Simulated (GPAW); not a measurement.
## RhI3 monolayer: dipole along the normal against field, fitted and tested on a withheld row

System: RhI3 monolayer, 6 I and 2 Rh in the cell. Cell as run: a = 6.946, b = 6.946, c = 21.031 Å, angles 90.0, 90.0, 120.0°, 8 atoms. From the study “RhI3 monolayer in an electric field”.

Method: GPAW, PAW setups; layer in a repeated cell with vacuum, relaxation of atoms and in-plane cell; induced dipole against applied field (GPAW 26.7.0). Settings shared by all rows: cutoff 400 eV. The levels nearest the Fermi level on the mesh lie 1.25 eV apart, so the slab is gapped there: the smearing puts the Fermi level inside the gap, and from either face the ionisation energy is the work function plus 0.62 eV. Both are Kohn-Sham levels on the mesh, and semilocal gaps are too small, so the affinity tends to come out too large and the ionisation energy too small. The layer's cell and atoms come from the relaxation; spin-orbit coupling and temperature are left out.

Computed values, one withheld:

```tsv
field (V/Å)	dipole along the normal (e·Å)
-0.2	-0.2458
-0.1	-0.1229
-0.05	-0.0614
0	0.0002
0.05	0.0614
0.1	0.1229
0.2	?
0.3	0.3689
```

Q: What dipole along the normal should the row at field = 0.2 V/Å hold? Fit a suitable law to the other rows.

**Law.** In a weak field the induced dipole is proportional to the field, so the points should lie on a straight line whose intercept is the permanent dipole. In symbols, p = c0 + c1 F, with dipole along the normal in e·Å.

**Fit.** Least squares on 7 rows: the means are 0.0142857 for F and 0.0176143 for the value; the sums about the means are Sxx = 0.153571 and Sxy = 0.188789. So c1 = Sxy/Sxx = 1.22932 and c0 = 0.0176143 − c1 × 0.0142857 = 5.2558e-5.

```tsv
field (V/Å)	computed	fit	computed − fit
-0.2	-0.2458	-0.24581	0.00001
-0.1	-0.1229	-0.12288	-0.00002
-0.05	-0.0614	-0.06141	0.00001
0	0.0002	0.00005	0.00015
0.05	0.0614	0.06152	-0.00012
0.1	0.1229	0.12298	-0.00008
0.3	0.3689	0.36885	0.00005
```

The slope, 1.23 e Å²/V, is the response of the cell; times 14.40 eV Å it is a polarisability volume α of 17.7 Å³. Over the cell's area of 41.79 Å², 4πα/A = 5.32 Å, which in a slab model is d (1 − 1/ε).

**Prediction.** At field = 0.2 V/Å the law predicts 0.24592 e·Å. The computed value is 0.2458 e·Å, 0.00012 below the prediction (under 0.1 % of it). The row lies between fitted rows, so this is an interpolation. The miss is 1.4 times the rms residual of the fit, 0.00008.

Wall times in the study that this comes from, which may hold more runs than are used here (GPAW, whole script, PBE, RhI3, 8 atoms, k-mesh 6×6, cutoff 400 eV): 8 runs, 4 to 13 min each, on 1 thread of Arm Neoverse V1, shared host.

[Logs are printed without paths, hosts, clocks, repeated set-up lines and the standing remarks that a program may print on its own settings, such as how far it seeks lower states.]

[Hosts, paths, dates, database ids (printed as entryN), source tags and the programs' standing remarks are cut or masked in the printed files.]
